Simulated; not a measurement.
## Simulated STM of Cu(111)-(√3×√3)R30°-H, hcp site

What would an STM show on Cu(111)-(√3×√3)R30°-H, hcp site at several biases?

Calculated with an electronic-structure code; plane-wave DFT, PBE, built-in PAW, in the first sound run; inputs show where later runs differ.

## Step 1: Starting point

The cell holds 13 atoms: 12 Cu and 1 H. Its edges and angles: a = 4.421 Å, b = 4.421 Å, c = 24.022 Å, α = 90.0°, β = 90.0°, γ = 60.0°. Vacuum lies along c.

## Step 2: Relaxation

The structure is relaxed first, because levels and dipoles at a surface follow the positions of the outer atoms.

Contents of input.yaml:

```yaml
crystal:
  lattice:
    - [4.4213289857, 0.0, 0.0]
    - [2.2106644929, 3.8289832201, 0.0]
    - [0.0, 0.0, 24.0215722815]
  atoms:
    - { symbol: Cu, position: [0.0, 0.0, 0.3538486116] }
    - { symbol: Cu, position: [0.33333333, 0.33333333, 0.3538486116] }
    - { symbol: Cu, position: [0.66666667, 0.66666667, 0.3538486116] }
    - { symbol: Cu, position: [0.0, 0.66666667, 0.4406137262] }
    - { symbol: Cu, position: [0.33333333, 0.0, 0.4406137262] }
    - { symbol: Cu, position: [0.66666667, 0.33333333, 0.4406137262] }
    - { symbol: Cu, position: [0.0, 0.33333333, 0.5273788408] }
    - { symbol: Cu, position: [0.33333333, 0.66666667, 0.5273788408] }
    - { symbol: Cu, position: [0.66666667, 0.0, 0.5273788408] }
    - { symbol: Cu, position: [0.0, 0.0, 0.6141439554] }
    - { symbol: Cu, position: [0.33333333, 0.33333333, 0.6141439554] }
    - { symbol: Cu, position: [0.66666667, 0.66666667, 0.6141439554] }
    - { symbol: H, position: [0.6666666667, 1.0, 0.6461513884] }
kpoints:
  mp_grid: { grid: [7, 7, 1] }
hamiltonian:
  xc: pbe
scf:
  occupations: { method: fermi_dirac, width: 0.1 }
  convergence: { dr2_threshold: 1.0e-08 }
efield:
  axis: 3
  dipole_correction: true
  ramp_position: 0.97
  ramp_width: 0.06
relax:
  f_tol: 0.015
  max_steps: 90
  constraints: [{ sites: [0, 1, 2, 3, 4, 5] }]
output:
  write_potential: true
  write_density: true
  volumetric_format: npy
```

Launch:

```bash
$ dft run input.yaml --threads 4 --pin off --max-ram 6144MiB --backend cpu --events-out ev --progress --plain --runs-dir out
```

Numbers of over 12 decimals in the logs are rounded to 6 here.

The program printed:

```text
Engine: dft, x86_64-unknown-linux-gnu
Pseudopotentials: kind: paw
Pseudopotential: Cu, paw, valence charge 19, recommended cutoff 420 eV (normal), Cu.paw
Pseudopotential: H, paw, valence charge 1, recommended cutoff 420 eV (normal), H.paw
Functional definition: PBE
  parameter kappa = 0.804
  parameter beta = 0.066725
  exchange = pbe_x(kappa = kappa, mu = beta*pi^2/3)
  correlation = pbe_c(beta = beta)
Crystal: 13 atoms, lattice volume = 406.666 Å³
Basis set: ecut = 420 eV, 8019 PW (Γ), exchange–correlation on 60×60×324 points (8 copies of the dense FFT grid, shifted against one another)
Bands: 138, of which v1, the nominal top of the filled ones, is band 115 counted from 1 (114 counted from 0)
Symmetry: 6 space group operations
Space group: P31m (ITA 157), of the structure as read, at distance tolerance 7.4e-5 Å
k-points: 8 of 49 (time reversal used)
Non-local potential: Cu, projectors of the file, l = 0: 3, l = 1: 2, l = 2: 3, l = 3: 1
Non-local potential: H, projectors of the file, l = 0: 2, l = 1: 1
PAW form: soft (Blöchl's): semilocal exchange-correlation on the pseudo side does not see the compensation charge
PAW one-centre angular grid: Cu, 590 points (default); XC on 64 Gauss nodes
PAW one-centre angular grid: H, 110 points (default); XC on 64 Gauss nodes
Initial density: superposition of atomic densities (neutral atoms: chi_scale 0, normalization atom), corrected by the library's trained network
Initial wavefunctions: pseudopotential atomic-orbital guess
Functional: x = pbe(κ = 0.804, μ = 0.219515), c = pbe(β = 0.066725)
SCF iter   1: F=—  HF=-79515.385991 eV  |F-HF|=—  |Δ(HF+E_count)|=         —  Δρ=2.41e-3  dr2=1.84e-1  ethr=1.77e-3  p=0.035 e·Å  D=1.55e-2 V/Å  ΔV_dip=-0.37 eV  dr2_dipole=1.08e-2  V_vac-E_F(+/−)=4.37/4.74 eV  ⟨swp⟩=7.2  Hψ=4609  notcnv=0  defer=57
efield: sawtooth ramp at fractional position 0.9700 (set: `efield.ramp_position`, or a place that a band, a saddle search or an elastic batch's reference lends), width 0.0600; the density the first Hamiltonian is built on has a dipole p = 0.035 e·Å; the dipole correction subtracts the counter field D = 1.55e-2 V/Å, which shifts the + side's vacuum level by -0.37 eV against the − side's; the planar-averaged density in the ramp window peaks in size at 3.0e-5 e/Å³
preconditioner: auto → LDOS  [metal: Δε(μ)=0.110 eV  Ē_g=8.370 eV  σ=0.100 eV  W_gap=0.26  n_scr=108 (ndim 8)  ℏωp=21.2 eV  f_vac=0.609  D(μ)=4.18/eV (n_scr^D=10)  β→1.0]
SCF iter   2: F=—  HF=-79515.394074 eV  |F-HF|=—  |Δ(HF+E_count)|=   8.08e-3  Δρ=3.71e-3  dr2=5.29e-2  ethr=8.02e-5  p=0.005 e·Å  D=2.11e-3 V/Å  ΔV_dip=-0.05 eV  dr2_dipole=7.53e-6  V_vac-E_F(+/−)=4.74/4.79 eV  ⟨swp⟩=2.6  Hψ=1890  notcnv=0  defer=98
SCF iter   3: F=—  HF=-79515.386706 eV  |F-HF|=—  |Δ(HF+E_count)|=   7.37e-3  Δρ=2.02e-3  dr2=9.63e-3  ethr=2.31e-5  p=0.009 e·Å  D=4.17e-3 V/Å  ΔV_dip=-0.10 eV  dr2_dipole=1.24e-4  V_vac-E_F(+/−)=4.68/4.78 eV  ⟨swp⟩=2.0  Hψ=1934  notcnv=0  defer=98
SCF iter   4: F=—  HF=-79515.385345 eV  |F-HF|=—  |Δ(HF+E_count)|=   1.36e-3  Δρ=7.55e-4  dr2=2.42e-3  ethr=4.20e-6  p=0.009 e·Å  D=3.97e-3 V/Å  ΔV_dip=-0.10 eV  dr2_dipole=2.32e-5  V_vac-E_F(+/−)=4.69/4.79 eV  ⟨swp⟩=3.0  Hψ=1926  notcnv=0  defer=98
SCF iter   5: F=—  HF=-79515.385220 eV  |F-HF|=—  |Δ(HF+E_count)|=   1.25e-4  Δρ=2.37e-4  dr2=2.55e-4  ethr=1.06e-6  p=0.008 e·Å  D=3.42e-3 V/Å  ΔV_dip=-0.08 eV  dr2_dipole=1.16e-6  V_vac-E_F(+/−)=4.71/4.80 eV  ⟨swp⟩=2.2  Hψ=1520  notcnv=0  defer=98
SCF iter   6: F=—  HF=-79515.385211 eV  |F-HF|=—  |Δ(HF+E_count)|=   9.38e-6  Δρ=7.62e-5  dr2=3.84e-5  ethr=1.11e-7  p=0.007 e·Å  D=3.26e-3 V/Å  ΔV_dip=-0.08 eV  dr2_dipole=2.37e-6  V_vac-E_F(+/−)=4.72/4.80 eV  ⟨swp⟩=2.0  Hψ=1517  notcnv=0  defer=98
SCF iter   7: F=—  HF=-79515.385258 eV  |F-HF|=—  |Δ(HF+E_count)|=   4.71e-5  Δρ=3.44e-5  dr2=8.69e-6  ethr=1.68e-8  p=0.007 e·Å  D=3.25e-3 V/Å  ΔV_dip=-0.08 eV  dr2_dipole=1.87e-6  V_vac-E_F(+/−)=4.73/4.81 eV  ⟨swp⟩=2.1  Hψ=1533  notcnv=0  defer=98
SCF iter   8: F=—  HF=-79515.385849 eV  |F-HF|=—  |Δ(HF+E_count)|=   5.91e-4  Δρ=5.63e-5  dr2=1.03e-5  ethr=3.80e-9  p=0.008 e·Å  D=3.34e-3 V/Å  ΔV_dip=-0.08 eV  dr2_dipole=5.15e-7  V_vac-E_F(+/−)=4.73/4.81 eV  ⟨swp⟩=2.0  Hψ=1757  notcnv=0  defer=94
SCF iter   9: F=—  HF=-79515.385848 eV  |F-HF|=—  |Δ(HF+E_count)|=   1.06e-6  Δρ=1.17e-5  dr2=6.61e-7  ethr=3.80e-9  p=0.008 e·Å  D=3.38e-3 V/Å  ΔV_dip=-0.08 eV  dr2_dipole=5.56e-8  V_vac-E_F(+/−)=4.73/4.81 eV  ⟨swp⟩=2.0  Hψ=1486  notcnv=0  defer=94
SCF iter  10: F=—  HF=-79515.385848 eV  |F-HF|=—  |Δ(HF+E_count)|=   9.87e-8  Δρ=5.92e-6  dr2=1.20e-7  ethr=2.89e-10  p=0.008 e·Å  D=3.41e-3 V/Å  ΔV_dip=-0.08 eV  dr2_dipole=8.28e-9  V_vac-E_F(+/−)=4.73/4.81 eV  ⟨swp⟩=2.1  Hψ=1534  notcnv=0  defer=94
SCF iter  11: F=—  HF=-79515.385848 eV  |F-HF|=—  |Δ(HF+E_count)|=   6.43e-7  Δρ=4.60e-6  dr2=5.64e-8  ethr=5.25e-11  p=0.008 e·Å  D=3.43e-3 V/Å  ΔV_dip=-0.08 eV  dr2_dipole=3.19e-9  V_vac-E_F(+/−)=4.73/4.81 eV  ⟨swp⟩=2.2  Hψ=1566  notcnv=0  defer=94
SCF iter  12: F=-79515.385848 eV  HF=-79515.385848 eV  |F-HF|=1.89e-8  |Δ(HF+E_count)|=   7.27e-8  Δρ=1.20e-6  dr2=3.93e-9  ethr=4.37e-12  p=0.008 e·Å  D=3.44e-3 V/Å  ΔV_dip=-0.08 eV  dr2_dipole=1.26e-10  V_vac-E_F(+/−)=4.73/4.81 eV  ⟨swp⟩=7.6  Hψ=7451  notcnv=0
SCF 1 converged in 12 iterations: F = -79515.385848 eV  dr2 = 3.93e-9
  greatest PAW one-centre occupation: 1.000 electrons in one spin orbital (limit 2), on the Cu atom at site 0 (counted from 0), in its partial waves of l = 0
relax step   1: F+E_penalty+E_count = -79515.38584845 eV  Δ(F+E_penalty+E_count) = +0.000e0 eV  max|allowed force component| = 6.602e-1 eV/Å  Δτ_max = 0.0000 Å  (12 SCF iters, accepted)
Initial density: handed on by an earlier stage of this run
Initial wavefunctions: those handed on with the density
iter 1 solved again at ethr=4.52e-6 eV; its pass at ethr=3.10e-3 eV (dr2=1.04e-2 eV) is discarded
SCF iter   1: F=—  HF=-79515.434248 eV  |F-HF|=—  |Δ(HF+E_count)|=         —  Δρ=2.10e-3  dr2=1.21e-2  ethr=4.52e-6  p=0.008 e·Å  D=3.44e-3 V/Å  ΔV_dip=-0.08 eV  dr2_dipole=5.67e-4  V_vac-E_F(+/−)=4.73/4.82 eV  ⟨swp⟩=3.0  Hψ=3645  notcnv=0  defer=103
[...]
SCF iter  11: F=-79515.457240 eV  HF=-79515.457240 eV  |F-HF|=3.79e-8  |Δ(HF+E_count)|=   5.76e-9  Δρ=8.59e-7  dr2=2.08e-9  ethr=4.37e-12  p=0.004 e·Å  D=1.60e-3 V/Å  ΔV_dip=-0.04 eV  dr2_dipole=2.44e-10  V_vac-E_F(+/−)=4.79/4.83 eV  ⟨swp⟩=9.2  Hψ=7208  notcnv=0
SCF 3 converged in 11 iterations: F = -79515.457240 eV  dr2 = 2.08e-9
  greatest PAW one-centre occupation: 1.000 electrons in one spin orbital (limit 2), on the Cu atom at site 2 (counted from 0), in its partial waves of l = 0
relax step   3: F+E_penalty+E_count = -79515.45723964 eV  Δ(F+E_penalty+E_count) = -2.574e-2 eV  max|allowed force component| = 6.949e-2 eV/Å  Δτ_max = 0.1446 Å  (11 SCF iters, accepted)
SCF iter   1: F=—  HF=-79515.457586 eV  |F-HF|=—  |Δ(HF+E_count)|=         —  Δρ=4.01e-4  dr2=3.71e-4  ethr=2.27e-6  p=0.004 e·Å  D=1.60e-3 V/Å  ΔV_dip=-0.04 eV  dr2_dipole=1.68e-6  V_vac-E_F(+/−)=4.79/4.83 eV  ⟨swp⟩=3.8  Hψ=2510  notcnv=0  defer=103
efield: sawtooth ramp at fractional position 0.9700 (set: `efield.ramp_position`, or a place that a band, a saddle search or an elastic batch's reference lends), width 0.0600; the density the first Hamiltonian is built on has a dipole p = 0.004 e·Å; the dipole correction subtracts the counter field D = 1.60e-3 V/Å, which shifts the + side's vacuum level by -0.04 eV against the − side's; the planar-averaged density in the ramp window peaks in size at 4.5e-6 e/Å³
preconditioner: auto → LDOS  [metal: Δε(μ)=0.157 eV  Ē_g=8.458 eV  σ=0.100 eV  W_gap=0.36  n_scr=108 (ndim 8)  ℏωp=21.2 eV  f_vac=0.606  D(μ)=4.15/eV (n_scr^D=10)  β→1.0]
SCF iter   2: F=—  HF=-79515.457521 eV  |F-HF|=—  |Δ(HF+E_count)|=   6.43e-5  Δρ=1.53e-4  dr2=1.11e-4  ethr=1.62e-7  p=0.004 e·Å  D=1.87e-3 V/Å  ΔV_dip=-0.05 eV  dr2_dipole=4.10e-6  V_vac-E_F(+/−)=4.78/4.83 eV  ⟨swp⟩=3.0  Hψ=2127  notcnv=0  defer=103
SCF iter   3: F=—  HF=-79515.457487 eV  |F-HF|=—  |Δ(HF+E_count)|=   3.46e-5  Δρ=1.69e-4  dr2=7.24e-5  ethr=4.83e-8  p=0.004 e·Å  D=1.82e-3 V/Å  ΔV_dip=-0.04 eV  dr2_dipole=5.89e-7  V_vac-E_F(+/−)=4.79/4.83 eV  ⟨swp⟩=2.9  Hψ=1976  notcnv=0  defer=103
SCF iter   4: F=—  HF=-79515.457485 eV  |F-HF|=—  |Δ(HF+E_count)|=   1.81e-6  Δρ=3.90e-5  dr2=5.51e-6  ethr=3.16e-8  p=0.004 e·Å  D=1.76e-3 V/Å  ΔV_dip=-0.04 eV  dr2_dipole=5.13e-8  V_vac-E_F(+/−)=4.79/4.83 eV  ⟨swp⟩=2.0  Hψ=1507  notcnv=0  defer=103
SCF iter   5: F=—  HF=-79515.458016 eV  |F-HF|=—  |Δ(HF+E_count)|=   5.31e-4  Δρ=1.43e-5  dr2=6.84e-7  ethr=2.40e-9  p=0.004 e·Å  D=1.77e-3 V/Å  ΔV_dip=-0.04 eV  dr2_dipole=9.33e-9  V_vac-E_F(+/−)=4.79/4.83 eV  ⟨swp⟩=2.8  Hψ=1616  notcnv=0  defer=103
SCF iter   6: F=—  HF=-79515.458016 eV  |F-HF|=—  |Δ(HF+E_count)|=   2.05e-7  Δρ=6.31e-6  dr2=1.32e-7  ethr=2.99e-10  p=0.004 e·Å  D=1.77e-3 V/Å  ΔV_dip=-0.04 eV  dr2_dipole=1.87e-8  V_vac-E_F(+/−)=4.79/4.83 eV  ⟨swp⟩=2.0  Hψ=1534  notcnv=0  defer=103
SCF iter   7: F=—  HF=-79515.458017 eV  |F-HF|=—  |Δ(HF+E_count)|=   1.51e-7  Δρ=3.14e-6  dr2=3.70e-8  ethr=5.75e-11  p=0.004 e·Å  D=1.77e-3 V/Å  ΔV_dip=-0.04 eV  dr2_dipole=5.25e-9  V_vac-E_F(+/−)=4.79/4.83 eV  ⟨swp⟩=2.0  Hψ=1529  notcnv=0  defer=103
SCF iter   8: F=—  HF=-79515.458017 eV  |F-HF|=—  |Δ(HF+E_count)|=   2.25e-8  Δρ=1.53e-6  dr2=1.26e-8  ethr=1.61e-11  p=0.004 e·Å  D=1.76e-3 V/Å  ΔV_dip=-0.04 eV  dr2_dipole=3.03e-9  V_vac-E_F(+/−)=4.79/4.83 eV  ⟨swp⟩=2.0  Hψ=1369  notcnv=0  defer=103
SCF iter   9: F=-79515.458017 eV  HF=-79515.458017 eV  |F-HF|=5.72e-9  |Δ(HF+E_count)|=   4.89e-9  Δρ=4.02e-7  dr2=1.36e-9  ethr=4.37e-12  p=0.004 e·Å  D=1.76e-3 V/Å  ΔV_dip=-0.04 eV  dr2_dipole=4.26e-10  V_vac-E_F(+/−)=4.79/4.83 eV  ⟨swp⟩=8.6  Hψ=6829  notcnv=0
SCF 4 converged in 9 iterations: F = -79515.458017 eV  dr2 = 1.36e-9
relax step   4: F+E_penalty+E_count = -79515.45801656 eV  Δ(F+E_penalty+E_count) = -7.769e-4 eV  max|allowed force component| = 1.035e-2 eV/Å  Δτ_max = 0.0184 Å  (9 SCF iters, accepted)
NSCF: frozen V_eff on 8 k-points
the band table was solved once a step of the walk had ended and its energy, with any forces and stress, was formed, with the checks that follow a solve (5503 applications of the Hamiltonian). They found nothing against the state; the energy, forces and stress were not computed again (output.eigenvalues in the input reference)
SCF converged after 9 iterations
Free energy (F): -79515.458017 eV
Harris-Foulkes:  -79515.458017 eV  (|F-HF|=5.72e-9)
Internal energy: -79515.323636 eV  (E = F + TS)
E sigma→0 (E₀):  -79515.390826 eV
Entropy (-TS):   -0.134381 eV (-10.337 meV/atom)
Fermi energy:    2.808471 eV
Dipole field:    D = 0.001744 V/Å  (p = 0.003919 e·Å, saw-weighted, corrected)
Work function:   Φ+ = 4.7865 eV   Φ− = 4.8283 eV
Levels:          The Fermi level and band energies are counted from a zero that moves with the ramp; work functions are not
--- Per-component energies (eV) ---
  E_band       = -7473.962706
  E_kinetic    = 3608.421776
  E_local      = -534770.566682  (includes V_loc(G=0)·N_el)
  E_nonlocal   = 4689.356590
  E_hartree    = 262914.749335
  E_xc         = -1077.770852
  E_vxc        = -1390.291250  (∫ρ·V_xc dr)
  E_paw        = -19964.595518  (= ΣΔE_a)
  E_vpaw       = -5440.529789  (= ΣTr[D̂ρ^β])
  E_aug_tail   = 0.002414  (compensation charges beyond the density's cutoff)
  E_efield     = 0.000003  (sawtooth field / dipole correction)
  E_vefield    = 0.141819  (∫n·V_field dr)
  E_ewald      = 205085.079298
  E_smearing   = -0.134381  (= −TS)
  E_closure    = -0.000000  (closes the sum)
  Σ components = -79515.458017   (vs F -79515.458017, Δ=0.00e0)
--- Forces (eV/Å), atoms counted from 1 ---
  atom   1  Cu     0.01516196    -0.00000000    -0.00674708
  atom   2  Cu    -0.00758098     0.01313064    -0.00674708
  atom   3  Cu    -0.00758098    -0.01313064    -0.00674708
  atom   4  Cu     0.05106927    -0.08845458     0.00883185
  atom   5  Cu    -0.10213855     0.00000000     0.00883185
  atom   6  Cu     0.05106927     0.08845458     0.00883185
  atom   7  Cu     0.00000000     0.00000000     0.00348985
  atom   8  Cu    -0.00000000    -0.00000000     0.00348985
  atom   9  Cu    -0.00000000     0.00000000    -0.01035480
  atom  10  Cu    -0.00451789     0.00000000    -0.00134831
  atom  11  Cu     0.00225895    -0.00391261    -0.00134831
  atom  12  Cu     0.00225895     0.00391261    -0.00134831
  atom  13  H     -0.00000000     0.00000000     0.00118167
  max |Σ_I F_I| component: 1.60e-5 eV/Å
--- Band table (eV; the first three rows and the last of 8) ---
  k-point 0: bands = [... 111 lower, 1.2210, 2.2294, 5.3503, 6.2194, 6.2194, 6.4174, 6.4174, 6.4924, ... 19 higher]
  k-point 1: bands = [... 111 lower, 1.5675, 2.7406, 3.9488, 4.4909, 4.8938, 5.1432, 5.5095, 6.0908, ... 19 higher]
  k-point 2: bands = [... 111 lower, 2.0910, 2.3588, 2.7774, 3.4463, 3.7554, 4.1570, 4.2744, 4.7072, ... 19 higher]
  k-point 7: bands = [... 111 lower, 1.2961, 1.3932, 1.4558, 1.7940, 2.3929, 2.7472, 3.6832, 4.6554, ... 19 higher]
--- Relaxed structure (4 steps of the walk, 4 accepted, 0 SCFs on fresh bases) ---
  F+E_penalty+E_count = -79515.45801656 eV   max|allowed force component| = 1.035e-2 eV/Å
  atoms:
    - { symbol: Cu, position: [-1.6666667277056908e-9, 0, 0.353849] }
    - { symbol: Cu, position: [0.333333, 0.333333, 0.353849] }
    - { symbol: Cu, position: [0.666667, 0.666667, 0.353849] }
    - { symbol: Cu, position: [-1.1102230246251565e-16, 0.666667, 0.440614] }
    - { symbol: Cu, position: [0.333333, 0.0, 0.440614] }
    - { symbol: Cu, position: [0.666667, 0.333333, 0.440614] }
    - { symbol: Cu, position: [-8.326672684688674e-17, 0.333333, 0.528780] }
    - { symbol: Cu, position: [0.333333, 0.666667, 0.528780] }
    - { symbol: Cu, position: [0.666667, -9.622869825647365e-19, 0.525784] }
    - { symbol: Cu, position: [-0.00438838, 1.0000584092018394e-18, 0.615640] }
    - { symbol: Cu, position: [0.337722, 0.328945, 0.615640] }
    - { symbol: Cu, position: [0.666667, 0.671055, 0.615640] }
    - { symbol: H, position: [0.666667, 1.0, 0.655148] }
```

It took 30 s on 4 threads of AMD EPYC 9R14 (Zen 4), shared host; peak memory 1.5 GiB.

Relaxation path:

```
step  energy less that of the first step (eV)  largest force component (eV/Å)
   1                                   0.0000                          0.6602
   2                                  -0.0456                          0.3813
   3                                  -0.0714                          0.0695
   4                                  -0.0722                          0.0104
```

The run keeps the 6 symmetry operations that it works with, so distortions that break them were not tested.

The atoms that moved most (Å):

```
atom      dx      dy      dz  length
 H13   0.000   0.000   0.216   0.216
Cu11   0.010  -0.017   0.036   0.041
Cu10  -0.019   0.000   0.036   0.041
Cu12   0.010   0.017   0.036   0.041
 Cu9   0.000   0.000  -0.038   0.038
 Cu7   0.000   0.000   0.034   0.034
 Cu8   0.000   0.000   0.034   0.034
```

This step gave:

* energy at zero smearing: -79515.3908 eV
* work function, upper face: 4.786 eV
* work function, lower face: 4.828 eV
* dipole along the normal: 0.003919 e·Å
* step between the vacuum levels: -0.04188 eV

The relaxation took 4 steps and lowered the energy by 0.072 eV; the largest force on the free atoms ends at 0.010 eV/Å.

The work function of the upper face is 4.79 eV.

(Continued in part 2 of 3.)

[Logs are printed without paths, hosts, clocks, repeated set-up lines and the standing remarks that a program may print on its own settings, such as how far it seeks lower states.]

[Hosts, paths, dates, database ids (printed as entryN), source tags and the programs' standing remarks are cut or masked in the printed files.]
